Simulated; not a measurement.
# Li2O (111) on ZrC(111): work function and capacitance, part 2 of 4

Wanted: Δφ, ε and EOT of Li2O (111) on ZrC(111).

Plane-wave DFT, PBEsol, built-in PAW (the session's first sound run).

So far, work function, upper face (eV): step 2 (the bare metal) 4.50.

## Step 3: Film on the metal, relaxed, 10 atoms, units 1

System of this step: 1 unit of Li2O (111) on ZrC(111). The cell holds 10 atoms: 4 Zr, 3 C, 2 Li and 1 O. Cell: a = 3.267 Å, b = 3.267 Å, c = 30.132 Å, α = 90.0°, β = 90.0°, γ = 120.0°. Regions: metal, 7 atoms (4 Zr and 3 C); film, 3 atoms (2 Li and 1 O). Vacuum lies along c.

The structure is relaxed first, because levels and dipoles at a surface follow the positions of the outer atoms.

Contents of input.yaml:

```yaml
crystal:
  lattice:
    - [3.26683333, 0.0, 0.0]
    - [-1.63341666, 2.82916065, 0.0]
    - [0.0, 0.0, 30.1320947321]
  atoms:
    - { symbol: Zr, position: [0.66666667, 0.33333333, 0.2986848435] }
    - { symbol: C, position: [0.0, 0.0, 0.3443350364] }
    - { symbol: Zr, position: [0.33333333, 0.66666667, 0.3899852292] }
    - { symbol: C, position: [0.66666667, 0.33333333, 0.435635422] }
    - { symbol: Zr, position: [0.0, 0.0, 0.4812856149] }
    - { symbol: C, position: [0.33333333, 0.66666667, 0.5269358077] }
    - { symbol: Zr, position: [0.66666667, 0.33333333, 0.5725860005] }
    - { symbol: Li, position: [3.3e-09, 0.9999999967, 0.6570540743] }
    - { symbol: O, position: [0.6666666633, 0.3333333367, 0.6791846154] }
    - { symbol: Li, position: [0.3333333333, 0.6666666667, 0.7013151565] }
kpoints:
  mp_grid: { grid: [12, 12, 1] }
hamiltonian:
  xc: pbesol
scf:
  occupations: { method: fermi_dirac, width: 0.1 }
  convergence: { dr2_threshold: 1.0e-09 }
efield:
  axis: 3
  dipole_correction: true
  ramp_position: 0.97
  ramp_width: 0.06
relax:
  f_tol: 0.01
  max_steps: 90
  constraints: [{ sites: [0, 1, 2] }]
output:
  write_potential: true
  write_density: true
  volumetric_format: npy
```

Command:

```console
dft run input.yaml --threads 4 --pin off --max-ram 6144MiB --backend cpu --events-out ev --progress --plain --runs-dir out
```

Numbers of over 12 decimals in the logs are rounded to 6 here.

The program printed:

```text
[...]
Crystal: 10 atoms, lattice volume = 278.493 Å³
Basis set: ecut = 420 eV, 5537 PW (Γ), exchange–correlation on 48×48×432 points (8 copies of the dense FFT grid, shifted against one another)
Bands: 46, of which v1, the nominal top of the filled ones, is band 36 counted from 1 (35 counted from 0)
Symmetry: 6 space group operations
[...]
k-points: 19 of 144 (time reversal used)
[...]
SCF iter   1: F=—  HF=-18227.605711 eV  |F-HF|=—  |Δ(HF+E_count)|=         —  Δρ=6.79e-3  dr2=8.87e-1  ethr=1.77e-3  p=0.106 e·Å  D=6.86e-2 V/Å  ΔV_dip=-2.07 eV  dr2_dipole=2.03e-2  V_vac-E_F(+/−)=2.65/4.72 eV  ⟨swp⟩=9.6  Hψ=4147  notcnv=0  defer=1
[...]
SCF iter  12: F=-18227.544750 eV  HF=-18227.544750 eV  |F-HF|=2.18e-11  |Δ(HF+E_count)|=   1.07e-9  Δρ=2.57e-7  dr2=4.12e-10  ethr=1.39e-12  p=0.116 e·Å  D=7.54e-2 V/Å  ΔV_dip=-2.27 eV  dr2_dipole=1.28e-14  V_vac-E_F(+/−)=2.13/4.40 eV  ⟨swp⟩=8.6  Hψ=5268  notcnv=0
SCF 1 converged in 12 iterations: F = -18227.544750 eV  dr2 = 4.12e-10
[...]
relax step   1: F+E_penalty+E_count = -18227.54475000 eV  Δ(F+E_penalty+E_count) = +0.000e0 eV  max|allowed force component| = 1.523e0 eV/Å  Δτ_max = 0.0000 Å  (12 SCF iters, accepted)
[...]
SCF iter  13: F=-18227.741623 eV  HF=-18227.741623 eV  |F-HF|=1.03e-9  |Δ(HF+E_count)|=   1.13e-8  Δρ=1.90e-7  dr2=1.88e-10  ethr=1.39e-12  p=0.100 e·Å  D=6.50e-2 V/Å  ΔV_dip=-1.96 eV  dr2_dipole=3.75e-11  V_vac-E_F(+/−)=2.44/4.40 eV  ⟨swp⟩=8.5  Hψ=4978  notcnv=0
SCF 2 converged in 13 iterations: F = -18227.741623 eV  dr2 = 1.88e-10
relax step   2: F+E_penalty+E_count = -18227.74162321 eV  Δ(F+E_penalty+E_count) = -1.969e-1 eV  max|allowed force component| = 1.009e0 eV/Å  Δτ_max = 0.1947 Å  (13 SCF iters, accepted)
[...]
SCF iter  13: F=-18227.800727 eV  HF=-18227.800727 eV  |F-HF|=1.12e-9  |Δ(HF+E_count)|=   1.22e-8  Δρ=2.56e-7  dr2=4.58e-10  ethr=1.39e-12  p=0.111 e·Å  D=7.22e-2 V/Å  ΔV_dip=-2.18 eV  dr2_dipole=2.48e-11  V_vac-E_F(+/−)=2.23/4.40 eV  ⟨swp⟩=8.8  Hψ=5115  notcnv=0
SCF 3 converged in 13 iterations: F = -18227.800727 eV  dr2 = 4.58e-10
relax step   3: F+E_penalty+E_count = -18227.80072664 eV  Δ(F+E_penalty+E_count) = -5.910e-2 eV  max|allowed force component| = 4.119e-1 eV/Å  Δτ_max = 0.1946 Å  (13 SCF iters, accepted)
[...]
relax step   4: F+E_penalty+E_count = -18227.85190099 eV  Δ(F+E_penalty+E_count) = -5.117e-2 eV  max|allowed force component| = 2.861e-1 eV/Å  Δτ_max = 0.1928 Å  (14 SCF iters, accepted)
[...]
relax step   5: F+E_penalty+E_count = -18227.89889203 eV  Δ(F+E_penalty+E_count) = -4.699e-2 eV  max|allowed force component| = 2.902e-1 eV/Å  Δτ_max = 0.1941 Å  (16 SCF iters, accepted)
[...]
relax step   6: F+E_penalty+E_count = -18227.93728483 eV  Δ(F+E_penalty+E_count) = -3.839e-2 eV  max|allowed force component| = 1.656e-1 eV/Å  Δτ_max = 0.1917 Å  (17 SCF iters, accepted)
[...]
relax step   7: F+E_penalty+E_count = -18227.95356648 eV  Δ(F+E_penalty+E_count) = -1.628e-2 eV  max|allowed force component| = 1.702e-1 eV/Å  Δτ_max = 0.1944 Å  (15 SCF iters, accepted)
[...]
relax step   8: F+E_penalty+E_count = -18227.95595661 eV  Δ(F+E_penalty+E_count) = -2.390e-3 eV  max|allowed force component| = 8.878e-2 eV/Å  Δτ_max = 0.0304 Å  (12 SCF iters, accepted)
[...]
relax step   9: F+E_penalty+E_count = -18227.95656588 eV  Δ(F+E_penalty+E_count) = -6.093e-4 eV  max|allowed force component| = 1.427e-2 eV/Å  Δτ_max = 0.0106 Å  (11 SCF iters, accepted)
SCF iter   1: F=—  HF=-18227.956587 eV  |F-HF|=—  |Δ(HF+E_count)|=         —  Δρ=9.64e-5  dr2=1.23e-4  ethr=7.97e-6  p=0.074 e·Å  D=4.81e-2 V/Å  ΔV_dip=-1.45 eV  dr2_dipole=2.36e-5  V_vac-E_F(+/−)=2.94/4.39 eV  ⟨swp⟩=1.3  Hψ=1183  notcnv=0  defer=8
[...]
SCF iter   9: F=-18227.956587 eV  HF=-18227.956587 eV  |F-HF|=4.37e-10  |Δ(HF+E_count)|=  2.33e-10  Δρ=1.77e-7  dr2=4.73e-10  ethr=1.39e-12  p=0.074 e·Å  D=4.80e-2 V/Å  ΔV_dip=-1.45 eV  dr2_dipole=9.47e-11  V_vac-E_F(+/−)=2.94/4.39 eV  ⟨swp⟩=7.3  Hψ=5387  notcnv=0
SCF 10 converged in 9 iterations: F = -18227.956587 eV  dr2 = 4.73e-10
relax step  10: F+E_penalty+E_count = -18227.95658695 eV  Δ(F+E_penalty+E_count) = -2.107e-5 eV  max|allowed force component| = 2.432e-3 eV/Å  Δτ_max = 0.0016 Å  (9 SCF iters, accepted)
NSCF: frozen V_eff on 19 k-points
[...]
SCF converged after 9 iterations
Free energy (F): -18227.956587 eV
[...]
Internal energy: -18227.764533 eV  (E = F + TS)
E sigma→0 (E₀):  -18227.860560 eV
Entropy (-TS):   -0.192054 eV (-19.205 meV/atom)
Fermi energy:    4.086808 eV
Dipole field:    D = 0.047978 V/Å  (p = 0.073840 e·Å, saw-weighted, corrected)
Work function:   Φ+ = 2.9429 eV   Φ− = 4.3885 eV
[...]
--- Forces (eV/Å), atoms counted from 1 ---
  atom   1  Zr     0.00000000     0.00000000     2.18663862
  atom   2  C     -0.00000000    -0.00000000    -1.69270815
  atom   3  Zr    -0.00000000    -0.00000000    -0.49419762
  atom   4  C      0.00000000    -0.00000000     0.00033147
  atom   5  Zr    -0.00000000     0.00000000     0.00094622
  atom   6  C      0.00000000    -0.00000000    -0.00243153
  atom   7  Zr     0.00000000     0.00000000     0.00136155
  atom   8  Li     0.00000000     0.00000000     0.00048389
  atom   9  O      0.00000000     0.00000000    -0.00011005
  atom  10  Li     0.00000000    -0.00000000    -0.00030470
  max |Σ_I F_I| component: 9.70e-6 eV/Å
--- Band table (eV; the first three rows and the last of 19) ---
  k-point 0: bands = [... 32 lower, 3.0567, 3.0567, 3.5411, 3.6633, 4.3913, 5.0439, 5.0439, 5.7122, ... 6 higher]
  k-point 1: bands = [... 32 lower, 2.6301, 3.0002, 3.5793, 3.7764, 4.4231, 4.6858, 5.1854, 5.2844, ... 6 higher]
  k-point 2: bands = [... 32 lower, 2.1157, 2.8625, 3.4908, 3.9484, 4.0981, 4.4413, 4.8654, 5.5486, ... 6 higher]
  k-point 18: bands = [... 32 lower, 1.4725, 1.6776, 3.6900, 4.0695, 4.3484, 4.6086, 6.5632, 6.9094, ... 6 higher]
--- Relaxed structure (10 steps of the walk, 10 accepted, 0 SCFs on fresh bases) ---
  F+E_penalty+E_count = -18227.95658695 eV   max|allowed force component| = 2.432e-3 eV/Å
  atoms:
    - { symbol: Zr, position: [0.666667, 0.333333, 0.2986848435] }
    - { symbol: C, position: [-2.2054042888668706e-17, -2.5905203863114706e-17, 0.3443350364] }
    - { symbol: Zr, position: [0.333333, 0.666667, 0.3899852292] }
    - { symbol: C, position: [0.666667, 0.333333, 0.435027] }
    - { symbol: Zr, position: [-2.5078339571285097e-17, -2.7417352204422108e-17, 0.477449] }
    - { symbol: C, position: [0.333333, 0.666667, 0.527118] }
    - { symbol: Zr, position: [0.666667, 0.333333, 0.565334] }
    - { symbol: Li, position: [-1.1102230246251565e-16, 1.0, 0.633853] }
    - { symbol: O, position: [0.666667, 0.333333, 0.645823] }
    - { symbol: Li, position: [0.333333, 0.666667, 0.673565] }
```

Run time: 81 s. Hardware: 4 threads of Arm Neoverse V1, shared host; peak memory 0.71 GiB.

The steps of the relaxation:

```
step  energy less that of the first step (eV)  largest force component (eV/Å)
   1                                   0.0000                          1.5226
   2                                  -0.1969                          1.0094
   3                                  -0.2560                          0.4119
   4                                  -0.3072                          0.2861
   5                                  -0.3541                          0.2902
   6                                  -0.3925                          0.1656
   7                                  -0.4088                          0.1702
   8                                  -0.4112                          0.0888
   9                                  -0.4118                          0.0143
  10                                  -0.4118                          0.0024
```

The run keeps the 6 symmetry operations that it works with, so distortions that break them were not tested.

The atoms that moved most (Å):

```
atom     dx     dy      dz  length
  O9  0.000  0.000  -1.005   1.005
Li10  0.000  0.000  -0.836   0.836
 Li8  0.000  0.000  -0.699   0.699
 Zr7  0.000  0.000  -0.219   0.219
 Zr5  0.000  0.000  -0.116   0.116
  C4  0.000  0.000  -0.018   0.018
  C6  0.000  0.000   0.005   0.005
```

Numbers from this step:

- energy at zero smearing: -18227.8606 eV
- work function, upper face: 2.943 eV
- work function, lower face: 4.389 eV
- dipole along the normal: 0.07384 e·Å
- step between the vacuum levels: -1.446 eV

Running mean over 2.751 and then 2.667 Å of the planar mean; the ramp of the sawtooth is left out. Table of electron's electrostatic potential energy less the Fermi level by z:

z (Å), electron's electrostatic potential energy less the Fermi level (eV) and a bar from the least value:
```
        4        4.4 ##############################
        5        4.3 ##############################
        6        3.5 ############################
        7        0.5 ######################
        8       -4.0 #############
        9       -8.0 ####
       10       -9.5 #
       11       -9.8 #
       12      -10.0 
       13      -10.1 
       14      -10.1 
       15      -10.1 
       16      -10.1 
       17       -9.3 ##
       18       -7.6 #####
       19       -5.9 #########
       20       -3.9 #############
       21       -1.6 ##################
       22        0.9 #######################
       23        2.3 ##########################
       24        2.8 ###########################
       25        2.9 ###########################
       26        2.9 ###########################
```

The relaxation took 10 steps and lowered the energy by 0.41 eV; the largest force on the free atoms ends at 0.0024 eV/Å.

The work function is now 2.94 eV, -1.55 eV from the bare metal.

## Step 4: Atoms held, 10 atoms, units 1, field 0.1 V/Å

A sawtooth potential applies the field, turning back in the middle of the vacuum. With the dipole correction the typed value is the field outside the slab. The induced dipole is small, so the SCF threshold is tight.

Contents of input.yaml:

```yaml
crystal:
  lattice:
    - [3.2668333279, -2.9e-09, 0.0]
    - [-1.6334166614, 2.8291606533, 0.0]
    - [0.0, 0.0, 30.1320947321]
  atoms:
    - { symbol: Zr, position: [0.6666666667, 0.3333333333, 0.2986848435] }
    - { symbol: C, position: [0.0, 0.0, 0.3443350364] }
    - { symbol: Zr, position: [0.3333333333, 0.6666666667, 0.3899852292] }
    - { symbol: C, position: [0.6666666667, 0.3333333333, 0.4350269282] }
    - { symbol: Zr, position: [0.0, 0.0, 0.4774491281] }
    - { symbol: C, position: [0.3333333333, 0.6666666667, 0.5271182247] }
    - { symbol: Zr, position: [0.6666666667, 0.3333333333, 0.5653338873] }
    - { symbol: Li, position: [0.0, 1.0, 0.6338529586] }
    - { symbol: O, position: [0.6666666667, 0.3333333333, 0.6458226907] }
    - { symbol: Li, position: [0.3333333333, 0.6666666667, 0.6735654766] }
kpoints:
  mp_grid: { grid: [12, 12, 1] }
hamiltonian:
  xc: pbesol
scf:
  occupations: { method: fermi_dirac, width: 0.1 }
  convergence: { dr2_threshold: 1.0e-10 }
efield:
  axis: 3
  dipole_correction: true
  ramp_position: 0.97
  ramp_width: 0.06
  amplitude: 0.1
output:
  write_potential: true
  write_density: true
  volumetric_format: npy
```

The program printed:

```text
[...]
Crystal: 10 atoms, lattice volume = 278.493 Å³
Basis set: ecut = 420 eV, 5537 PW (Γ)
Bands: 46, of which v1, the nominal top of the filled ones, is band 36 counted from 1 (35 counted from 0)
Symmetry: 6 space group operations
[...]
k-points: 19 of 144 (time reversal used)
[...]
SCF iter   1: F=—  HF=-18240.732674 eV  |F-HF|=—  |Δ(HF+E_count)|=         —  Δρ=9.05e-2  dr2=1.39e2  ethr=3.10e-3  p=0.075 e·Å  D=4.88e-2 V/Å  ΔV_dip=-1.47 eV  dr2_dipole=3.19e1  V_vac-E_F(+/−)=9.53/8.24 eV  ⟨swp⟩=11.2  Hψ=4817  notcnv=0  defer=6
[...]
SCF iter  29: F=-18227.968254 eV  HF=-18227.968254 eV  |F-HF|=1.09e-10  |Δ(HF+E_count)|=  5.09e-11  Δρ=5.27e-8  dr2=1.58e-11  ethr=1.00e-12  p=0.158 e·Å  D=1.03e-1 V/Å  ΔV_dip=-3.10 eV  dr2_dipole=2.89e-15  V_vac-E_F(+/−)=3.48/3.82 eV  ⟨swp⟩=16.4  Hψ=3705  notcnv=0
SCF 1 converged in 29 iterations: F = -18227.968254 eV  dr2 = 1.58e-11
[...]
SCF converged after 29 iterations
Free energy (F): -18227.968254 eV
[...]
Internal energy: -18227.776250 eV  (E = F + TS)
E sigma→0 (E₀):  -18227.872252 eV
Entropy (-TS):   -0.192004 eV (-19.200 meV/atom)
Fermi energy:    4.079882 eV
Dipole field:    D = 0.102940 V/Å  (p = 0.158429 e·Å, saw-weighted, corrected)
Work function:   not extracted (applied field tilts the vacuum); planar V_es + V_field profile in the machine report
[...]
--- Band table (eV; the first three rows and the last of 19) ---
  k-point 0: bands = [... 32 lower, 3.0501, 3.0501, 3.5204, 3.6693, 4.3822, 5.0372, 5.0372, 5.7177, ... 6 higher]
  k-point 1: bands = [... 32 lower, 2.6230, 2.9936, 3.5589, 3.7846, 4.4134, 4.6791, 5.1787, 5.2789, ... 6 higher]
  k-point 2: bands = [... 32 lower, 2.1090, 2.8558, 3.4765, 3.9389, 4.1029, 4.4383, 4.8553, 5.5382, ... 6 higher]
  k-point 18: bands = [... 32 lower, 1.4659, 1.6705, 3.6833, 4.0630, 4.3418, 4.6011, 6.5565, 6.8998, ... 6 higher]
```

It took 26 s on 4 threads; peak memory 0.72 GiB.

This step gave:

| Item | Value |
| --- | --- |
| energy at zero smearing | -18227.8723 eV |
| dipole along the normal | 0.1584 e·Å |

The dipole is 0.158 e·Å.

## Step 5: Atoms held, 10 atoms, units 1, field -0.1 V/Å

input.yaml, as its differences from that of step 4:

```diff
@@ -28,3 +28,3 @@
   ramp_width: 0.06
-  amplitude: 0.1
+  amplitude: -0.1
 output:
```

The program printed:

```text
[...]
Crystal: 10 atoms, lattice volume = 278.493 Å³
Basis set: ecut = 420 eV, 5537 PW (Γ)
Bands: 46, of which v1, the nominal top of the filled ones, is band 36 counted from 1 (35 counted from 0)
Symmetry: 6 space group operations
[...]
k-points: 19 of 144 (time reversal used)
[...]
SCF iter   1: F=—  HF=-18240.750165 eV  |F-HF|=—  |Δ(HF+E_count)|=         —  Δρ=9.04e-2  dr2=1.38e2  ethr=3.10e-3  p=-0.075 e·Å  D=-4.89e-2 V/Å  ΔV_dip=1.47 eV  dr2_dipole=3.12e1  V_vac-E_F(+/−)=8.20/9.44 eV  ⟨swp⟩=11.2  Hψ=4818  notcnv=0  defer=5
[...]
SCF iter  31: F=-18227.953497 eV  HF=-18227.953497 eV  |F-HF|=9.82e-11  |Δ(HF+E_count)|=  9.46e-11  Δρ=5.17e-8  dr2=3.69e-11  ethr=1.00e-12  p=-0.011 e·Å  D=-7.21e-3 V/Å  ΔV_dip=0.22 eV  dr2_dipole=9.99e-12  V_vac-E_F(+/−)=2.41/4.91 eV  ⟨swp⟩=15.2  Hψ=3594  notcnv=0
SCF 1 converged in 31 iterations: F = -18227.953497 eV  dr2 = 3.69e-11
[...]
SCF converged after 31 iterations
Free energy (F): -18227.953497 eV
[...]
Internal energy: -18227.761404 eV  (E = F + TS)
E sigma→0 (E₀):  -18227.857451 eV
Entropy (-TS):   -0.192093 eV (-19.209 meV/atom)
Fermi energy:    4.090810 eV
Dipole field:    D = -0.007202 V/Å  (p = -0.011085 e·Å, saw-weighted, corrected)
Work function:   not extracted (applied field tilts the vacuum); planar V_es + V_field profile in the machine report
[...]
--- Band table (eV; the first three rows and the last of 19) ---
  k-point 0: bands = [... 32 lower, 3.0604, 3.0604, 3.5570, 3.6566, 4.3975, 5.0477, 5.0477, 5.6981, ... 6 higher]
  k-point 1: bands = [... 32 lower, 2.6343, 3.0039, 3.5965, 3.7658, 4.4300, 4.6895, 5.1891, 5.2866, ... 6 higher]
  k-point 2: bands = [... 32 lower, 2.1195, 2.8663, 3.5021, 3.9550, 4.0904, 4.4417, 4.8725, 5.5560, ... 6 higher]
  k-point 18: bands = [... 32 lower, 1.4762, 1.6817, 3.6939, 4.0731, 4.3520, 4.6132, 6.5670, 6.9162, ... 6 higher]
```

It took 28 s on 4 threads; peak memory 0.72 GiB.

This step gave:

```
energy at zero smearing : -18227.8575 eV
dipole along the normal : -0.01108 e·Å
```

The dipole is -0.0111 e·Å.

(Part 2 of 4 ends here.)

[Logs are printed without paths, hosts, clocks, repeated set-up lines and the standing remarks that a program may print on its own settings, such as how far it seeks lower states.]

[Hosts, paths, dates, database ids (printed as entryN), source tags and the programs' standing remarks are cut or masked in the printed files.]

[Maps of the electrostatic potential energy from the program leave out the sawtooth potential of an applied field or a dipole correction, so their vacuum need not be flat; planar profiles and work functions include it.]
